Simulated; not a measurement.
# Nb2CS2 MXene monolayer in a perpendicular field

What dipole does a perpendicular field induce in the Nb2CS2 MXene monolayer? A positive field points along +c.

Program: an electronic-structure code. Level of theory: plane-wave DFT, PBE-D3(BJ), built-in PAW (set soft_1); PAW set soft_1. Results are calculated unless marked as measured.

## (1) The starting structure

The cell holds 5 atoms: 2 S, 2 Nb and 1 C. Its edges and angles: a = 3.151 Å, b = 3.151 Å, c = 42.992 Å, α = 90.0°, β = 90.0°, γ = 120.0°. Vacuum lies along c.

## (2) Relaxing the slab

The starting cell is a guess, so the in-plane lattice and the atoms are relaxed first, with the slab cut off from its images along the normal.

The input, input.yaml:

```yaml
crystal:
  lattice:
    - [3.150576, 0.0, 0.0]
    - [-1.575288, 2.7284788526, 0.0]
    - [0.0, 0.0, 42.991671838]
  atoms:
    - { symbol: S, position: [0.3333333333, 0.6666666667, 0.4303159009] }
    - { symbol: Nb, position: [0.6666666667, 0.3333333333, 0.4710843217] }
    - { symbol: C, position: [0.0, 0.0, 0.5] }
    - { symbol: Nb, position: [0.3333333333, 0.6666666667, 0.5289156783] }
    - { symbol: S, position: [0.6666666667, 0.3333333333, 0.5696840991] }
  periodic: [true, true, false]
kpoints:
  mp_grid: { grid: [12, 12, 1] }
hamiltonian:
  xc: pbe
  dispersion: d3bj
  pseudopotentials: { kind: paw, paw: { folder: soft_1 } }
scf:
  occupations: { method: fermi_dirac, width: 0.05 }
  convergence: { dr2_threshold: 1.0e-09 }
relax:
  f_tol: 0.004
  max_steps: 90
  cell: {}
output:
  write_potential: true
  write_density: true
  volumetric_format: npy
```

Command:

```console
$ dft run input.yaml --threads 2 --pin off --max-ram 3072MiB --backend cpu --events-out ev --progress --plain --runs-dir out
```

Numbers of over 12 decimals in the logs are rounded to 6 here.

What it wrote:

```text
Warning: relax.cell: scf.convergence.dr2_threshold = 1e-9 eV is looser than the 1.95515983036e-10 eV advised for a relaxation that steers and ends on the stress (1e-10 eV for each atom of the cell: 5, times the square of relax.cell.stress_2d_tol = 0.05 N/m over 16.0 Å (the atoms' height at the walk's start and 5 Å past either face), 3.127e-2 GPa, over a crystal's default 0.05). What an SCF threshold leaves in a stress goes as its square root, and in the free energy as the threshold itself, and one threshold admits the most on a small cell: [figures from the program's tests cut] Set scf.convergence.dr2_threshold to 1.95515983036e-10 eV or tighter. [rest of the remark cut]
Engine: dft, aarch64-unknown-linux-gnu
Pseudopotentials: kind: paw
Pseudopotential: S, paw, valence charge 6, recommended cutoff 420 eV (normal), soft_1/S.paw
Pseudopotential: Nb, paw, valence charge 13, recommended cutoff 420 eV (normal), soft_1/Nb.paw
Pseudopotential: C, paw, valence charge 4, recommended cutoff 420 eV (normal), soft_1/C.paw
Functional definition: PBE
  parameter kappa = 0.804
  parameter beta = 0.066725
  exchange = pbe_x(kappa = kappa, mu = beta*pi^2/3)
  correlation = pbe_c(beta = beta)
Crystal: 5 atoms, lattice volume = 369.568 Å³
Basis set: ecut = 420 eV, 7151 PW (Γ), exchange–correlation on 48×48×576 points (8 copies of the dense FFT grid, shifted against one another)
Bands: 26, of which v1, the nominal top of the filled ones, is band 21 counted from 1 (20 counted from 0)
Symmetry: 12 space group operations
Space group: P-3m1 (ITA 164), of the structure as read, at distance tolerance 7.2e-5 Å
k-points: 19 of 144
Non-local potential: S, projectors of the file, l = 0: 2, l = 1: 2, l = 2: 1
Non-local potential: Nb, projectors of the file, l = 0: 3, l = 1: 2, l = 2: 2, l = 3: 1
Non-local potential: C, projectors of the file, l = 0: 2, l = 1: 2, l = 2: 1
PAW form: soft (Blöchl's): semilocal exchange-correlation on the pseudo side does not see the compensation charge
PAW one-centre angular grid: S, 110 points (default); XC on 64 Gauss nodes
PAW one-centre angular grid: Nb, 590 points (default); XC on 64 Gauss nodes
PAW one-centre angular grid: C, 110 points (default); XC on 64 Gauss nodes
Initial density: superposition of atomic densities (neutral atoms: chi_scale 0, normalization atom)
Initial wavefunctions: pseudopotential atomic-orbital guess
Functional: x = pbe(κ = 0.804, μ = 0.219515), c = pbe(β = 0.066725)
SCF iter   1: F=—  HF=-11171.240296 eV  |F-HF|=—  |Δ(HF+E_count)|=         —  Δρ=6.01e-2  dr2=2.06e1  ethr=3.10e-3  ⟨swp⟩=15.2  Hψ=4240  notcnv=0
preconditioner: auto → LDOS  [insulator: Δε(μ)=0.185 eV  Ē_g=8.609 eV  σ=0.050 eV  W_gap=0.67  n_scr=24 (ndim 8)  ℏωp=9.8 eV  f_vac=0.768  D(μ)=0.85/eV (n_scr^D=8)  ε∞_Penn≈2.3  β→1.0]
SCF iter   2: F=—  HF=-11174.921608 eV  |F-HF|=—  |Δ(HF+E_count)|=    3.68e0  Δρ=8.54e-2  dr2=4.20e1  ethr=3.10e-3  ⟨swp⟩=7.3  Hψ=2001  notcnv=0  defer=3
SCF iter   3: F=—  HF=-11166.349427 eV  |F-HF|=—  |Δ(HF+E_count)|=    8.57e0  Δρ=2.27e-2  dr2=2.20e0  ethr=3.10e-3  ⟨swp⟩=5.1  Hψ=1621  notcnv=0
SCF iter   4: F=—  HF=-11165.859207 eV  |F-HF|=—  |Δ(HF+E_count)|=   4.90e-1  Δρ=3.31e-3  dr2=5.97e-2  ethr=3.10e-3  ⟨swp⟩=3.4  Hψ=1143  notcnv=0
SCF iter   5: F=—  HF=-11165.859509 eV  |F-HF|=—  |Δ(HF+E_count)|=   3.02e-4  Δρ=1.81e-3  dr2=1.98e-2  ethr=1.42e-4  ⟨swp⟩=3.6  Hψ=1371  notcnv=0  defer=1
SCF iter   6: F=—  HF=-11165.856646 eV  |F-HF|=—  |Δ(HF+E_count)|=   2.86e-3  Δρ=7.53e-4  dr2=2.88e-3  ethr=4.70e-5  ⟨swp⟩=2.9  Hψ=873  notcnv=0  defer=1
SCF iter   7: F=—  HF=-11165.856129 eV  |F-HF|=—  |Δ(HF+E_count)|=   5.17e-4  Δρ=1.73e-4  dr2=7.79e-5  ethr=6.87e-6  ⟨swp⟩=3.7  Hψ=1173  notcnv=0  defer=1
SCF iter   8: F=—  HF=-11165.856161 eV  |F-HF|=—  |Δ(HF+E_count)|=   3.18e-5  Δρ=2.49e-5  dr2=2.33e-6  ethr=1.86e-7  ⟨swp⟩=4.2  Hψ=1258  notcnv=0  defer=1
SCF iter   9: F=—  HF=-11165.856155 eV  |F-HF|=—  |Δ(HF+E_count)|=   5.68e-6  Δρ=8.65e-6  dr2=2.01e-7  ethr=5.54e-9  ⟨swp⟩=3.5  Hψ=1162  notcnv=0  defer=1
SCF iter  10: F=—  HF=-11165.856155 eV  |F-HF|=—  |Δ(HF+E_count)|=   2.23e-7  Δρ=2.30e-6  dr2=1.63e-8  ethr=4.77e-10  ⟨swp⟩=3.6  Hψ=1114  notcnv=0  defer=1
SCF iter  11: F=-11165.856155 eV  HF=-11165.856155 eV  |F-HF|=2.16e-9  |Δ(HF+E_count)|=   1.01e-8  Δρ=2.40e-7  dr2=4.50e-10  ethr=2.38e-12  ⟨swp⟩=12.1  Hψ=5212  notcnv=0
SCF 1 converged in 11 iterations: F = -11165.856155 eV  dr2 = 4.50e-10
  greatest PAW one-centre occupation: 0.998 electrons in one spin orbital (limit 2), on the Nb atom at site 3 (counted from 0), in its partial waves of l = 0
relax step   1: F+E_penalty+E_count = -11165.85615514 eV  Δ(F+E_penalty+E_count) = +0.000e0 eV  max|allowed force component| = 9.339e-1 eV/Å  Δτ_max = 0.0000 Å  P = +5.762 N/m  Ω = 369.568 Å³  fix = [c, alpha, beta]  reactions: c +0.000 N/m  (11 SCF iters, accepted)
Crystal: 5 atoms, lattice volume = 390.799 Å³
Basis set: ecut = 420 eV, 7787 PW (Γ), exchange–correlation on 48×48×576 points (8 copies of the dense FFT grid, shifted against one another)
Initial density: handed on by an earlier stage of this run
Initial wavefunctions: those handed on with the density
iter 1 solved again at ethr=3.44e-4 eV; its pass at ethr=3.10e-3 eV (dr2=1.44e-1 eV) is discarded
SCF iter   1: F=—  HF=-11166.090790 eV  |F-HF|=—  |Δ(HF+E_count)|=         —  Δρ=6.26e-3  dr2=1.49e-1  ethr=3.44e-4  ⟨swp⟩=3.1  Hψ=5279  notcnv=0
preconditioner: auto → LDOS  [insulator: Δε(μ)=0.223 eV  Ē_g=7.478 eV  σ=0.050 eV  W_gap=0.51  n_scr=24 (ndim 8)  ℏωp=9.6 eV  f_vac=0.785  D(μ)=2.37/eV (n_scr^D=14)  ε∞_Penn≈2.6  β→1.0]
SCF iter   2: F=—  HF=-11166.073150 eV  |F-HF|=—  |Δ(HF+E_count)|=   1.76e-2  Δρ=2.42e-3  dr2=3.83e-2  ethr=3.44e-4  ⟨swp⟩=4.4  Hψ=1249  notcnv=0  defer=1
SCF iter   3: F=—  HF=-11166.064759 eV  |F-HF|=—  |Δ(HF+E_count)|=   8.39e-3  Δρ=7.60e-4  dr2=3.93e-3  ethr=9.12e-5  ⟨swp⟩=3.3  Hψ=1206  notcnv=0  defer=1
SCF iter   4: F=—  HF=-11166.063659 eV  |F-HF|=—  |Δ(HF+E_count)|=   1.10e-3  Δρ=1.20e-4  dr2=5.87e-5  ethr=9.35e-6  ⟨swp⟩=3.9  Hψ=1239  notcnv=0
SCF iter   5: F=—  HF=-11166.063669 eV  |F-HF|=—  |Δ(HF+E_count)|=   1.04e-5  Δρ=2.67e-5  dr2=4.59e-6  ethr=1.40e-7  ⟨swp⟩=3.3  Hψ=1174  notcnv=0
SCF iter   6: F=—  HF=-11166.063678 eV  |F-HF|=—  |Δ(HF+E_count)|=   8.64e-6  Δρ=6.51e-6  dr2=1.20e-7  ethr=1.09e-8  ⟨swp⟩=3.8  Hψ=1178  notcnv=0
SCF iter   7: F=—  HF=-11166.063666 eV  |F-HF|=—  |Δ(HF+E_count)|=   1.20e-5  Δρ=1.53e-6  dr2=7.96e-9  ethr=2.86e-10  ⟨swp⟩=3.8  Hψ=1264  notcnv=0
SCF iter   8: F=-11166.063666 eV  HF=-11166.063666 eV  |F-HF|=8.09e-9  |Δ(HF+E_count)|=   4.55e-8  Δρ=2.89e-7  dr2=2.47e-10  ethr=2.38e-12  ⟨swp⟩=14.7  Hψ=4883  notcnv=0
SCF 2 converged in 8 iterations: F = -11166.063666 eV  dr2 = 2.47e-10
relax step   2: F+E_penalty+E_count = -11166.06366591 eV  Δ(F+E_penalty+E_count) = -2.075e-1 eV  max|allowed force component| = 4.344e-1 eV/Å  Δτ_max = 0.1987 Å  P = +2.595 N/m  Ω = 390.799 Å³  energy of the carried Pulay correction = -1.611e-3 eV  fix = [c, alpha, beta]  reactions: c +0.000 N/m  (8 SCF iters, accepted)
Crystal: 5 atoms, lattice volume = 393.320 Å³
Basis set: ecut = 420 eV, 7847 PW (Γ), exchange–correlation on 48×48×576 points (8 copies of the dense FFT grid, shifted against one another)
iter 1 solved again at ethr=1.54e-4 eV; its pass at ethr=3.10e-3 eV (dr2=6.46e-2 eV) is discarded
SCF iter   1: F=—  HF=-11166.095624 eV  |F-HF|=—  |Δ(HF+E_count)|=         —  Δρ=2.47e-3  dr2=6.25e-2  ethr=1.54e-4  ⟨swp⟩=2.6  Hψ=4206  notcnv=0
preconditioner: auto → LDOS  [metal: Δε(μ)=0.102 eV  Ē_g=7.444 eV  σ=0.050 eV  W_gap=0.45  n_scr=24 (ndim 8)  ℏωp=9.5 eV  f_vac=0.780  D(μ)=2.38/eV (n_scr^D=14)  β→1.0]
SCF iter   2: F=—  HF=-11166.088229 eV  |F-HF|=—  |Δ(HF+E_count)|=   7.39e-3  Δρ=6.21e-4  dr2=2.60e-3  ethr=1.49e-4  ⟨swp⟩=3.1  Hψ=863  notcnv=0  defer=1
SCF iter   3: F=—  HF=-11166.088001 eV  |F-HF|=—  |Δ(HF+E_count)|=   2.28e-4  Δρ=2.99e-4  dr2=7.85e-4  ethr=6.18e-6  ⟨swp⟩=3.5  Hψ=1142  notcnv=0
SCF iter   4: F=—  HF=-11166.087869 eV  |F-HF|=—  |Δ(HF+E_count)|=   1.32e-4  Δρ=4.85e-5  dr2=1.58e-5  ethr=1.87e-6  ⟨swp⟩=3.5  Hψ=1041  notcnv=0
SCF iter   5: F=—  HF=-11166.087971 eV  |F-HF|=—  |Δ(HF+E_count)|=   1.01e-4  Δρ=1.18e-5  dr2=1.03e-6  ethr=3.76e-8  ⟨swp⟩=3.4  Hψ=1152  notcnv=0
SCF iter   6: F=—  HF=-11166.087970 eV  |F-HF|=—  |Δ(HF+E_count)|=   2.55e-7  Δρ=3.63e-6  dr2=5.46e-8  ethr=2.46e-9  ⟨swp⟩=3.7  Hψ=1113  notcnv=0
SCF iter   7: F=—  HF=-11166.087970 eV  |F-HF|=—  |Δ(HF+E_count)|=   1.24e-7  Δρ=6.49e-7  dr2=1.73e-9  ethr=1.30e-10  ⟨swp⟩=3.3  Hψ=1159  notcnv=0
SCF iter   8: F=-11166.087970 eV  HF=-11166.087970 eV  |F-HF|=5.38e-9  |Δ(HF+E_count)|=   1.01e-8  Δρ=1.59e-7  dr2=5.34e-11  ethr=2.38e-12  ⟨swp⟩=13.5  Hψ=4546  notcnv=0
SCF 3 converged in 8 iterations: F = -11166.087970 eV  dr2 = 5.34e-11
relax step   3: F+E_penalty+E_count = -11166.08797043 eV  Δ(F+E_penalty+E_count) = -2.430e-2 eV  max|allowed force component| = 8.329e-2 eV/Å  Δτ_max = 0.0391 Å  P = -0.132 N/m  Ω = 393.320 Å³  energy of the carried Pulay correction = -1.796e-3 eV  fix = [c, alpha, beta]  reactions: c -0.000 N/m  (8 SCF iters, accepted)
[...]
relax step   4: F+E_penalty+E_count = -11166.08835050 eV  Δ(F+E_penalty+E_count) = -3.801e-4 eV  max|allowed force component| = 1.089e-2 eV/Å  Δτ_max = 0.0041 Å  P = +0.017 N/m  Ω = 393.332 Å³  energy of the carried Pulay correction = -1.797e-3 eV  fix = [c, alpha, beta]  reactions: c +0.000 N/m  (6 SCF iters, accepted)
[...]
relax step   5: F+E_penalty+E_count = -11166.08835193 eV  Δ(F+E_penalty+E_count) = -1.431e-6 eV  max|allowed force component| = 1.262e-3 eV/Å  Δτ_max = 0.0004 Å  P = +0.006 N/m  Ω = 393.371 Å³  energy of the carried Pulay correction = -1.800e-3 eV  fix = [c, alpha, beta]  reactions: c +0.000 N/m  (5 SCF iters, accepted)
Initial wavefunctions: pseudopotential atomic-orbital guess (no wavefunctions were taken with the density)
iter 1 solved again at ethr=4.99e-7 eV; its pass at ethr=3.10e-3 eV (dr2=2.10e-4 eV) is discarded
SCF iter   1: F=—  HF=-11166.090327 eV  |F-HF|=—  |Δ(HF+E_count)|=         —  Δρ=7.15e-5  dr2=2.24e-6  ethr=4.99e-7  ⟨swp⟩=6.6  Hψ=6517  notcnv=0
preconditioner: auto → LDOS  [metal: Δε(μ)=0.046 eV  Ē_g=7.425 eV  σ=0.050 eV  W_gap=0.22  n_scr=24 (ndim 8)  ℏωp=9.5 eV  f_vac=0.780  D(μ)=2.44/eV (n_scr^D=14)  β→1.0]
SCF iter   2: F=—  HF=-11166.090782 eV  |F-HF|=—  |Δ(HF+E_count)|=   4.56e-4  Δρ=9.98e-6  dr2=3.75e-7  ethr=5.34e-9  ⟨swp⟩=4.2  Hψ=1353  notcnv=0
SCF iter   3: F=—  HF=-11166.090782 eV  |F-HF|=—  |Δ(HF+E_count)|=   3.78e-7  Δρ=2.10e-6  dr2=2.30e-8  ethr=8.92e-10  ⟨swp⟩=3.3  Hψ=1026  notcnv=0
SCF iter   4: F=-11166.090782 eV  HF=-11166.090782 eV  |F-HF|=2.36e-8  |Δ(HF+E_count)|=   4.67e-7  Δρ=3.67e-7  dr2=6.41e-10  ethr=2.38e-12  ⟨swp⟩=17.1  Hψ=5851  notcnv=0
SCF 6 converged in 4 iterations: F = -11166.090782 eV  dr2 = 6.41e-10
relax step   6: F+E_penalty+E_count = -11166.09078246 eV  Δ(F+E_penalty+E_count) = -2.431e-3 eV  max|allowed force component| = 1.375e-3 eV/Å  Δτ_max = 0.0000 Å  P = +0.043 N/m  Ω = 393.371 Å³  fix = [c, alpha, beta]  reactions: c +0.000 N/m  stress off target by 4.29e-2 N/m on what of the cell is left free  SCF on the basis re-selected at this cell (its energy is not comparable with the rows above)  (4 SCF iters)
basis re-selected at this cell: Δ(F+E_penalty+E_count) = -2.431e-3 eV, ΔP = +0.037 N/m vs the last step (what re-selecting the basis moved, of the pressure what is left beyond the Pulay correction that the steps carried, after the strain that the cell walked since its last selection, with what the two solves' SCF thresholds leave and, on support functions, any second-order correction that the steps lacked; it is no m [...]
WARN: The output density's exchange-correlation potential varies sharply where the density is thin. Do not read a vacuum level from v_tot or v_xc, or from such a field of the output density. On a cell that repeats whose density bears no net charge and no dipole along the vacuum's axis use v_es (v_loc + v_h of the components); under efield.dipole_correction with no amplitude use v_es + v_field, which holds any externa [...]
SCF converged after 4 iterations
Free energy (F): -11166.090782 eV
Harris-Foulkes:  -11166.090782 eV  (|F-HF|=2.36e-8)
Internal energy: -11166.072781 eV  (E = F + TS)
E sigma→0 (E₀):  -11166.081782 eV
Entropy (-TS):   -0.018001 eV (-3.600 meV/atom)
Fermi energy:    -5.533577 eV
--- Per-component energies (eV) ---
  E_band       = -977.176347
  E_kinetic    = 1044.977734
  E_local      = -152108.840182  (includes V_loc(G=0)·N_el)
  E_nonlocal   = 277.554138
  E_hartree    = 75348.303264
  E_xc         = -558.445315
  E_vxc        = -627.576635  (∫ρ·V_xc dr)
  E_paw        = -7479.597162  (= ΣΔE_a)
  E_vpaw       = -259.901975  (= ΣTr[D̂ρ^β])
  E_aug_tail   = 0.000098  (compensation charges beyond the density's cutoff)
  E_ewald      = 72311.841858
  E_disp       = -1.867214  (pairwise vdW)
  E_smearing   = -0.018001  (= −TS)
  E_closure    = -0.000000  (closes the sum)
  Σ components = -11166.090782   (vs F -11166.090782, Δ=0.00e0)
--- Forces (eV/Å), atoms counted from 1 ---
  atom   1  S     -0.00000000     0.00000000    -0.00091884
  atom   2  Nb    -0.00000000    -0.00000000     0.00137501
  atom   3  C     -0.00000000     0.00000000     0.00000000
  atom   4  Nb     0.00000000     0.00000000    -0.00137501
  atom   5  S      0.00000000    -0.00000000     0.00091884
  max |Σ_I F_I| component: 2.31e-18 eV/Å
--- 2D stress c σ (N/m, compression-positive) ---
        0.042913       0.000000      -0.000000
        0.000000       0.042913      -0.000000
       -0.000000      -0.000000       0.000000
  P = ½ c Tr σ = 0.0429 N/m
--- Band table (eV; the first three rows and the last of 19) ---
  k-point 0: bands = [... 17 lower, -7.5751, -6.3242, -6.3242, -5.8126, -5.5608, -5.5608, -4.1215, -4.1215, ... 1 higher]
  k-point 1: bands = [... 17 lower, -7.2904, -6.8274, -6.6811, -6.0707, -5.3048, -5.2125, -4.1124, -3.9539, ... 1 higher]
  k-point 2: bands = [... 17 lower, -7.6191, -7.2012, -6.9892, -6.5377, -5.1151, -4.8707, -3.9873, -3.4103, ... 1 higher]
  k-point 18: bands = [... 17 lower, -9.0019, -8.8054, -8.8054, -4.8034, -4.6497, -4.6497, -2.9965, -2.9965, ... 1 higher]
  the weakly bound empty levels are not read free of the cell's end (no_gap_told)
--- Relaxed structure (5 steps of the walk, 5 accepted, 1 SCFs on fresh bases) ---
  F+E_penalty+E_count = -11166.09078246 eV   max|allowed force component| = 1.375e-3 eV/Å   (the final SCF, on the basis selected at the relaxed cell)
  cell:  # Å, volume = 393.3708 Å³
    - [3.250451, 0.0, 0]
    - [-1.625225, 2.814973, 0]
    - [0, 0, 42.991671838]
  atoms:
    - { symbol: S, position: [0.333333, 0.666667, 0.434128] }
    - { symbol: Nb, position: [0.666667, 0.333333, 0.472297] }
    - { symbol: C, position: [0, 0, 0.5] }
    - { symbol: Nb, position: [0.333333, 0.666667, 0.527703] }
    - { symbol: S, position: [0.666667, 0.333333, 0.565872] }
```

It took 33 s on 2 threads of Arm Neoverse V2, shared host; peak memory 0.66 GiB; 66 s of CPU time.

The steps of the relaxation:

```csv
step,energy less that of the first step (eV),largest force component (eV/Å),volume (Å³)
1,0.0000,0.9339,369.57
2,-0.2075,0.4344,390.80
3,-0.2318,0.0833,393.32
4,-0.2322,0.0109,393.33
5,-0.2322,0.0013,393.37
6*,-0.2346,0.0014,393.37
```

Relaxation steps marked * repeat the geometry before them on a plane-wave basis chosen anew for their cell, so energy and pressure can jump there.

Forces are held to the 12 operations that the run works with; a distortion that breaks them can't arise in this run.

```csv
cell as run,before,after,change
a (Å),3.151,3.250,+3.2 %
b (Å),3.151,3.250,+3.2 %
```

The atoms that moved most (Å, along periodic axes as changes of fractional coordinates times the final cell, across vacuum about the mean position):

```csv
atom,dx,dy,dz,length
S5,0.000,0.000,-0.164,0.164
S1,0.000,0.000,0.164,0.164
Nb4,0.000,0.000,-0.052,0.052
Nb2,0.000,0.000,0.052,0.052
```

The relaxed structure:

```xyz
5
Lattice="3.2505 0.0000 0.0000 -1.6252 2.8150 0.0000 0.0000 0.0000 42.9917" Properties=species:S:1:pos:R:3
S     0.0000    1.8766   18.6639
Nb    1.6252    0.9383   20.3048
C     0.0000    0.0000   21.4958
Nb    0.0000    1.8766   22.6868
S     1.6252    0.9383   24.3278
```

This step gave:

```yaml
energy_at_zero_smearing: -11166.0818 eV
```

The lattice constant a goes from 3.151 to 3.250 Å.

(Continued in part 2 of 2.)

[Logs are printed without paths, hosts, clocks, repeated set-up lines and the standing remarks that a program may print on its own settings, such as how far it seeks lower states.]

[Hosts, paths, dates, database ids (printed as entryN), source tags and the programs' standing remarks are cut or masked in the printed files.]

[Maps of the electrostatic potential energy from the program leave out the sawtooth potential of an applied field or a dipole correction, so their vacuum need not be flat; planar profiles and work functions include it.]
